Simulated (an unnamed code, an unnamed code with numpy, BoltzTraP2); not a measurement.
**LuAlN2 (invented, alpha-NaFeO2 type): polar coupling, polarons and model mobilities**

Estimate the carrier mobilities of LuAlN2 (invented, alpha-NaFeO2 type) from masses, dielectric constants, phonons and deformation potentials. The cell was relaxed beforehand at this level; its volume lies 9.8 % over that of the starting entry.

Program: the unnamed code. Level of theory: DFT PBE, scalar-relativistic, plane waves, PAW. Results are calculated unless marked as measured.

## Step 1: Set-up

It takes space group R-3m (No. 166, trigonal). The conventional cell has a = 3.164 Å, b = 3.164 Å, c = 15.260 Å, α = 90.00°, β = 90.00°, γ = 120.00°. Al has 6 N at 2.15 Å nearest. Nearest to Lu lie 6 N at 2.31 Å. Nearest to N lie 3 Al at 2.15 Å and 3 Lu at 2.31 Å. Farther neighbours and most contacts between anions are not listed.

## Step 2: Tight relaxation

The runs that follow take small differences, which need a base closer to rest than an ordinary relaxation gives.

Input file input.yaml:

```yaml
crystal:
  lattice:
    - [1.5821895508, 0.9134777332, 5.0866159749]
    - [-1.5821895508, 0.9134777332, 5.0866159749]
    - [0.0, -1.826954956, 5.0866160665]
  atoms:
    - { symbol: Al, position: [1.0, 0.0, 0.0] }
    - { symbol: Lu, position: [0.5, 0.5, 0.5] }
    - { symbol: "N", position: [0.2594544134, 0.2594544134, 0.2594544134] }
    - { symbol: "N", position: [0.7405455866, 0.7405455866, 0.7405455866] }
kpoints:
  mp_grid: { grid: [12, 12, 12] }
hamiltonian:
  xc: pbe
scf:
  occupations: { method: fixed }
output:
  forces: true
  stress: true
  eigenvalues: true
relax:
  adjacent_minimum: "off"
  f_tol: 0.001
  max_steps: 60
  cell: { stress_tol: 0.01 }
```

Started as:

```
> dft run input.yaml --threads 2 --pin off --max-ram 5120MiB --backend cpu --events-out ev --progress --plain --runs-dir out
```

Numbers of over 12 decimals in the logs are rounded to 6 here.

What it wrote:

```text
[...]
cell:  # Å, volume = 44.1141 Å³
    - [1.582238, 0.913506, 5.086788]
    - [-1.582238, 0.913506, 5.086788]
    - [0, -1.827011, 5.086788]
  atoms:
    - { symbol: Al, position: [1.0, -5.551115123125783e-17, 0.0] }
    - { symbol: Lu, position: [0.500000, 0.500000, 0.5] }
    - { symbol: N, position: [0.259458, 0.259458, 0.259458] }
    - { symbol: N, position: [0.740542, 0.740542, 0.740542] }
[key lines of the parts left out:]
SCF converged after 8 iterations
Free energy (F): -16043.099535 eV
Fermi energy:    14.749912 eV
P = ⅓ Tr σ = -0.0035 GPa (-0.035 kbar)
```

Elapsed: 8.3 s, on 2 threads of AMD EPYC 9R45, shared host; peak memory 0.51 GiB; 16 s of CPU time.

Little changed from the start: no atom moved by 0.005 Å and no cell edge by 0.1 %.

This step gave:

| Property | Result |
| --- | --- |
| free energy | -16043.0995 eV |
| pressure | -0.003515 GPa |
| energy per atom | -4010.7749 eV |
| volume per atom | 11.03 Å³ |
| VBM k | 0, 0, 0 |
| CBM k | 0, -0.5, -0.5 |
| gap on the ground-state mesh | 0.6910 eV |
| direct gap on the ground-state mesh | 2.209 eV |

## Step 3: Effective masses

Central differences along 13 directions give the curvature at each extremum. Two step lengths are used, which the caption names.

Input file input.yaml:

```yaml
crystal:
  lattice:
    - [1.582237731, 0.91350555, 5.0867876139]
    - [-1.582237731, 0.91350555, 5.0867876139]
    - [0.0, -1.8270105897, 5.0867877055]
  atoms:
    - { symbol: Al, position: [1.0, 0.0, 0.0] }
    - { symbol: Lu, position: [0.5, 0.5, 0.5] }
    - { symbol: "N", position: [0.2594583933, 0.2594583933, 0.2594583933] }
    - { symbol: "N", position: [0.7405416067, 0.7405416067, 0.7405416067] }
kpoints:
  mp_grid: { grid: [12, 12, 12] }
hamiltonian:
  xc: pbe
scf:
  occupations: { method: gaussian, width: 0.01 }
  n_extra_bands: 10
output:
  eigenvalues: true
  eigenstates:
    kpoints:
      - [0.0, -0.5, -0.5]
      - [0.002014568, -0.502014568, -0.5]
      - [0.001163111, -0.498836889, -0.502326222]
      - [0.006476699, -0.493523301, -0.493523301]
      - [0.002246958, -0.50060207, -0.501644887]
      - [0.00060207, -0.502246958, -0.498355113]
      - [0.006004232, -0.496844797, -0.495420282]
      - [-0.003155203, -0.506004232, -0.504579718]
      [... 98 more points cut here ...]
checkpoint:
  read: start.run
  write: ck
  compress: false
  write_wavefunctions: false
  write_every: 100000
```

What it wrote:

```text
Warning: checkpoint.read: basis.xc_grid differs: saved 2, current 1 (points along each axis for each point of the dense box; where the key is left out runs that use forces, runs that use the stress, dielectric runs by a finite field, finite-displacement phonons, runs of phonons.displacement_patterns under a GGA or a meta-GGA, phonons by method: dfpt, dielectric runs by the response, runs on support functions, runs on [...]
[...]
--- Band table (eV; the first three rows and the last of 189) ---
  k-point 0: bands = [... 15 lower, 12.2420, 14.2485, 14.2485, 14.7499, 17.4807, 19.0402, 19.0523, 19.0523, ... 6 higher]
  k-point 1: bands = [... 15 lower, 12.2509, 13.7314, 14.1288, 14.5685, 17.8394, 18.6793, 19.3047, 19.3182, ... 6 higher]
  k-point 2: bands = [... 15 lower, 12.2116, 12.7298, 13.9074, 14.0626, 18.1312, 18.4499, 19.9568, 20.0801, ... 6 higher]
  k-point 188: bands = [... 15 lower, 12.6261, 12.6261, 13.7549, 13.7549, 17.8182, 19.4058, 19.4058, 19.6941, ... 6 higher]
[key lines of the parts left out:]
SCF converged after 6 iterations
Free energy (F): -16043.099546 eV
Fermi energy:    15.095337 eV
```

Wall time 3.4 s (2 threads); peak memory 0.5 GiB.

This step gave:

| Property | Result |
| --- | --- |
| gap | 0.691 eV |
| least direct gap at the extrema | 2.208 eV |

Principal masses from central differences at 0.008 and 0.03 1/Å; none where several bands meet, where no mass tensor could be fitted or where the gap at the point is too small for a parabola. Band extrema:

```
      band  point  k1    k2    k3  valleys in the zone  degeneracy  E - E_VBM (eV)  direct gap there (eV)  m1 (m_e)  m2 (m_e)  m3 (m_e)  DOS mass of one valley (m_e)  conductivity mass (m_e)  non-parabolicity (1/eV)
conduction      F   0  -0.5  -0.5                    3           1           0.691                  2.208     0.194     0.238      1.22                         0.383                    0.295                        -
   valence      Γ   0     0     0                    1           1               0                  2.731      0.19     0.858      0.86                         0.519                    0.395                        -
```

The refined gap is 0.691 eV, within a few meV of the value on the ground-state mesh. Spin–orbit coupling is left out, and with these heavy atoms it can move the edges and change the masses.

## Step 4: Deformation potentials

Levels of different cells share no zero. Differences between bands need none; single edges are taken against a deep semicore band.

This step: DFT PBE, scalar-relativistic, plane waves, PAW (unnamed code with numpy post-processing).

This step gave:

- modulus for uniform scaling (Voigt): 198 GPa
- conduction volume potential: 5.372 eV, from the deepest semicore band
- valence volume potential: 1.268 eV, from the deepest semicore band
- longitudinal constants: 374.7, 374.7, 438 GPa, along x, y and z of the run's Cartesian frame, ions relaxed
- effective acoustic potentials: 5.14, 1.8 eV, electrons and holes, as the scattering model takes them: the volume part, with a shear part where a uniaxial potential or b and d were obtained; below cubic symmetry the r.m.s. over the strain directions that were run, each counted once
- bulk modulus: 197.9 GPa
- volume deformation potential of the gap: 4.104 eV, dE_gap/dlnV
- pressure coefficient of the gap: -20.7 meV/GPa

Central differences at +-0.005; hydro per unit volume strain; mean over a degenerate set; potential at the nuclei: smooth potential under a Gaussian of 0.2 Å, mean over atoms; neither reference gives absolute potentials. Deformation, by row:

```
strain        band  point  kx (Å⁻¹)  ky (Å⁻¹)  kz (Å⁻¹)  dE/d(strain), from the electrostatic potential at the nuclei (eV)  the same from the deepest semicore band (eV)  lowest branch less the mean (eV)  highest branch less the mean (eV)
 hydro  conduction      F     0.993     0.573    -0.412                                                                  -                                         5.372                                 -                                  -
 hydro     valence      Γ         0         0         0                                                                  -                                         1.268                                 -                                  -
    xx  conduction      F     0.993     0.573    -0.412                                                                  -                                         5.621                                 -                                  -
    xx  conduction      F         0    -1.146    -0.412                                                                  -                                         7.635                                 -                                  -
    xx     valence      Γ         0         0         0                                                                  -                                         2.388                                 -                                  -
    zz  conduction      F     0.993     0.573    -0.412                                                                  -                                         3.526                                 -                                  -
    zz     valence      Γ         0         0         0                                                                  -                                        -0.879                                 -                                  -
```

One per cent more volume, by uniform scaling, moves the gap of 0.69 eV by +41 meV.

## Step 5: Linear response at Γ

Polar scattering is set by the two dielectric constants and the longitudinal optical modes, which linear response at the zone centre gives.

This step: DFT PBE, scalar-relativistic, plane waves, PAW (unnamed code).

input.yaml, the sections that differ from step 3:

```yaml
scf:
  occupations: { method: fixed }
output:
  eigenvalues: true
phonons:
  method: dfpt
  dielectric: true
  rigid_motions: translations
# crystal, kpoints, hamiltonian: as in step 3
# checkpoint: removed
```

What it wrote:

```text
[...]
Crystal: 4 atoms, lattice volume = 44.114 Å³
Basis set: ecut = 420 eV, 833 PW (Γ), exchange–correlation on 80×80×80 points (8 copies of the dense FFT grid, shifted against one another)
Bands: 23, of which v1, the nominal top of the filled ones, is band 19 counted from 1 (18 counted from 0)
Symmetry: 12 space group operations
k-points: 476 of 1728 (irreducible under 2 space group operations, time reversal used)
[...]
optical modes at Γ + LO–TO along q̂ = [1.0000, 0.0000, 0.0000]:
      ω (cm⁻¹)  modes    IR ((D/Å)²/amu)
[...]
optical modes at Γ + LO–TO along q̂ = [0.0000, 1.0000, 0.0000]:
      ω (cm⁻¹)  modes    IR ((D/Å)²/amu)
[...]
optical modes at Γ + LO–TO along q̂ = [0.0000, 0.0000, 1.0000]:
      ω (cm⁻¹)  modes    IR ((D/Å)²/amu)
[...]
393.61      1             2.4642
        434.49      2             0.0000
        633.21      1             0.0000
        689.71      1            55.0736
[key lines of the parts left out:]
SCF converged after 9 iterations
Free energy (F): -16043.099535 eV
Fermi energy:    14.749912 eV
```

The job ended after 3.6 min (2 threads; peak memory 2.2 GiB; 7.2 min of CPU time).

This step gave:

```yaml
cbm_k: -0.5, -0.5, 0
point_group: -3m
```

ε∞:

```
7.99 0.00 0.00
0.00 7.99 0.00
0.00 0.00 7.98
```

ε₀ (ions relaxed, fixed cell):

```
33.28  0.00  0.00
 0.00 33.28  0.00
 0.00  0.00 39.45
```

Born charge (rows field, columns displacement) (e), principal values of the symmetric part by kind of site:

| atom | atoms with these values | low | middle | high | mean |
| --- | --- | --- | --- | --- | --- |
| Al1 | 1 | 3.02 | 3.02 | 3.54 | 3.19 |
| Lu2 | 1 | 3.85 | 4.16 | 4.16 | 4.06 |
| N3 | 2 | -3.69 | -3.59 | -3.59 | -3.62 |

In full for Al1:

```
3.02 0.00 0.00
0.00 3.02 0.00
0.00 0.00 3.54
```

Transverse modes. Lines of the infrared spectrum (strongest = 100):

| position (cm⁻¹) | label | IR intensity ((D/A)^2/amu), degenerate modes summed, relative |
| --- | --- | --- |
| 151 | Eu | 0.7 |
| 265 | A2u | 38 |
| 321 | Eu | 100 |
| 434 | Eg | 0.0 |
| 460 | A2u | 17 |
| 633 | A1g | 0.0 |

No LO-TO term; unit eigenvectors of the mass-weighted matrix. Modes at Γ, with each element's share of the kinetic energy:

```csv
mode,frequency (cm⁻¹),symmetry,Al %,Lu %,N %
1,0.0,-,12,76,12
2,0.0,-,12,76,12
3,0.0,-,12,76,12
4,150.9,Eu,68,21,11
5,150.9,Eu,68,21,11
6,265.4,A2u,1,16,83
7,320.6,Eu,21,3,76
8,320.6,Eu,21,3,76
9,434.5,Eg,0,0,100
10,434.5,Eg,0,0,100
11,460.0,A2u,87,8,5
12,633.2,A1g,0,0,100
```

Displacements in mode 5 (150.9 cm⁻¹), the largest set to 1:
```
Al1 -0.83  1.00  0.00
Lu2  0.18 -0.22  0.00
N3  -0.33  0.40  0.00
N4  -0.33  0.40  0.00
```

Displacements in mode 8 (320.6 cm⁻¹), the largest set to 1:
```
Al1 -0.21 -0.53  0.00
Lu2 -0.03 -0.08  0.00
N3   0.40  1.00  0.00
N4   0.40  1.00  0.00
```

The ions raise the dielectric constant from 7.99 to 35.3, as means over the axes. At Γ itself the modes leave out the LO-TO term; with it the longitudinal polar modes lie above their transverse partners.

## Step 6: Models fed with these numbers

The masses and dielectric data now enter closed formulas: Feynman's polaron for polar coupling, and, with the potentials and the stiffness, relaxation times for acoustic, polar and impurity scattering.

This step: DFT PBE, scalar-relativistic, plane waves, PAW (unnamed code with numpy post-processing).

Numbers from this step:

```
electron hydrogenic level          : 3.22 meV, effective-mass donor or acceptor, conductivity mass and static constant
electron bohr radius               : 63.3 Å
hole hydrogenic level              : 4.3 meV, effective-mass donor or acceptor, conductivity mass and static constant
hole bohr radius                   : 47.4 Å
Fröhlich estimate of the gap shift : -136.1 meV, zero-point, weak-coupling estimate
Wannier exciton binding            : 36, 1.84 meV, with eps_inf and with eps_static
```

Parabolic valleys; elastic rates added, polar scattering with in-scattering (Rode's ladder). Electrons at 300 K, model:

| n = N_ionised (cm^-3) | mobility (cm²/Vs) | \|S\| (uV/K) | conductivity (S/cm) | power factor (uW/cm K²) |
| --- | --- | --- | --- | --- |
| 1.00e15 | 669 | 1015 | 0.107 | 0.11 |
| 1.00e16 | 666 | 817 | 1.07 | 0.712 |
| 1.00e17 | 648 | 620 | 10.4 | 3.99 |
| 1.00e18 | 572 | 426 | 91.6 | 16.6 |
| 1.00e19 | 402 | 234 | 644 | 35.2 |
| 1.00e20 | 218 | 79 | 3490 | 21.6 |

Parabolic valleys; elastic rates added, polar scattering with in-scattering (Rode's ladder). Holes at 300 K, model:

```
n = N_ionised (cm^-3)  mobility (cm²/Vs)  |S| (uV/K)  conductivity (S/cm)  power factor (uW/cm K²)
              1.00e15                453         960               0.0725                   0.0669
              1.00e16                451         762                0.723                     0.42
              1.00e17                441         565                 7.06                     2.25
              1.00e18                391         371                 62.7                     8.61
              1.00e19                261         180                  418                     13.5
              1.00e20                159          56                 2550                     7.86
```

Isotropic Froehlich model, one effective LO mode; binding, v, w, mass and radius near 0 K, while the mobility takes v and w at 300 K. Polarons, by row:

```csv
carrier,Froehlich alpha,alpha hw (meV),Feynman binding energy (meV),v,w,model mass v²/w² (band masses),radius (Å),Hellwarth mobility at 300 K (cm²/Vs)
electron,0.779,62.9,63.8,3.03,2.85,1.13,32,230
hole,0.906,73.2,74.4,3.05,2.83,1.16,25.4,144
```

300 K, model. Table of mobility by carriers; values in cm²/Vs:

```csv
carriers (cm^-3),"electron, mobility","hole, mobility"
1.0e15,669,453
1.0e16,666,451
1.0e17,648,441
1.0e18,572,391
1.0e19,402,261
1.0e20,218,159
```

Models at n = N_ionised = 1e16 cm^-3; no intervalley or optical deformation scattering. Table of electron mobility by temperature; values in cm²/Vs:

```csv
temperature (K),Hellwarth polaron,acoustic,polar optical,impurity,total
100,46900,68000,4.2e5,1.3e5,30500
150,2980,37000,19000,2.1e5,10600
200,800,24000,3870,3.0e5,3160
300,230,13100,713,5.1e5,666
400,127,8500,286,7.4e5,274
500,89.1,6080,162,9.8e5,157
700,59.6,3670,84.6,1.5e6,82.6
```

Models at n = N_ionised = 1e16 cm^-3; no intervalley or optical deformation scattering. Hole mobility against temperature; values in cm²/Vs:

```
temperature (K)  Hellwarth polaron  acoustic  polar optical  impurity  total
            100              29400     2.6e5          2.7e5     1.1e5  47400
            150               1860     1.4e5          12200     1.8e5   9840
            200                500     92800           2490     2.6e5   2350
            300                144     50500            458     4.3e5    451
            400               79.1     32800            183     6.2e5    182
            500               55.8     23500            104     8.3e5    103
            700               37.4     14200           54.4     1.3e6   54.1
```

Formulas: α = (e²/4πε₀ħ)(1/ε∞ − 1/ε₀)√(m/2ħω) with the density-of-states mass of one valley; Feynman's variational v and w at temperature (Ōsaka), with Hellwarth's mobility on the conductivity mass; acoustic rate ∝ D² kT g(E)/C; Brooks–Herring impurities; elastic rates added at each energy, and the polar term solved with its in-scattering on Rode's ladder of energies E ± ħω; hydrogenic level 13.6 eV · m/ε₀² on the conductivity mass. The relaxation-time rows were computed again from the same inputs, since a first pass had left out the in-scattering and read low.

The models took:

| Property | Result |
| --- | --- |
| masses from | DFT PBE, scalar-relativistic, plane waves, PAW  |
| coupling from | DFT PBE, scalar-relativistic, plane waves, PAW  |
| ε∞ | 7.986  |
| ε static | 35.33  |
| LO energy | 80.77 meV, effective (Hellwarth-Biaggio B) |
| longitudinal modulus | 395.8 GPa |
| potential reference | deepest semicore band  |
| electron DOS mass | 0.383 m_e, one valley and band |
| electron conductivity mass | 0.295 m_e |
| electron valleys or bands | 3  |
| electron deformation potential | 5.14 eV (0.5 at least) |
| hole DOS mass | 0.519 m_e, one valley and band |
| hole conductivity mass | 0.395 m_e |
| hole valleys or bands | 1  |
| hole deformation potential | 1.8 eV (0.5 at least) |

## Step 7: Results

```json
{
 "electron polaron": "α = 0.779, binding 63.8 meV, Hellwarth mobility (polar modes) 230 cm²/Vs at 300 K",
 "hole polaron": "α = 0.906, binding 74.4 meV, Hellwarth mobility (polar modes) 144 cm²/Vs at 300 K",
 "electron mobility, model, 300 K, 1e17 cm⁻³": "648 cm²/Vs",
 "hole mobility, model, 300 K, 1e17 cm⁻³": "441 cm²/Vs",
 "electron hydrogenic level": "3.22 meV, effective-mass donor or acceptor, conductivity mass and static constant",
 "electron bohr radius": "63.3 Å",
 "hole hydrogenic level": "4.3 meV, effective-mass donor or acceptor, conductivity mass and static constant",
 "hole bohr radius": "47.4 Å",
 "Fröhlich estimate of the gap shift": "-136.1 meV, zero-point, weak-coupling estimate",
 "Wannier exciton binding": "36, 1.84 meV, with eps_inf and with eps_static"
}
```

**Reading.** The relaxation-time mobilities include in-scattering, computed again from the inputs after a first pass without it. Both carriers couple weakly to the polar modes (α under 1), and a band picture holds. The continuum model cannot tell whether a carrier traps itself on a few atoms, as holes do in many halides and oxides. Two models stand side by side: the polaron model dresses the carrier and counts polar modes alone, while the relaxation-time model keeps the bare mass and adds acoustic and impurity scattering, so their mobilities need not agree. Hellwarth's formula also reads low where kT is well under the phonon energy, by about 3kT/2ħω. For electrons at 300 K and 1e16 cm⁻³ the polar optical scattering limits the model's mobility. For holes at 300 K and 1e16 cm⁻³ the polar optical scattering limits the model's mobility. The masses differ strongly by direction, which one averaged mobility hides. These are closed-form models on parabolic, isotropic bands, good for trends. They leave out intervalley, optical deformation and piezoelectric scattering, so where polar coupling is weak the mobilities can be several times too high, for holes up to ten times. Semilocal functionals usually give gaps that are too small, and light masses that are too light along with them. Spin–orbit coupling is left out, which can shift and split bands of the heavier elements. The structure was built on a prototype and is not known to exist; its stability against other structures was not tested.

[Launcher and loader lines and one remark on files are left out of these logs.]

[Logs are printed without paths, hosts, clocks, repeated set-up lines and the standing remarks that a program may print on its own settings, such as how far it seeks lower states.]

[Hosts, paths, dates, database ids (printed as entryN), source tags and the programs' standing remarks are cut or masked in the printed files.]
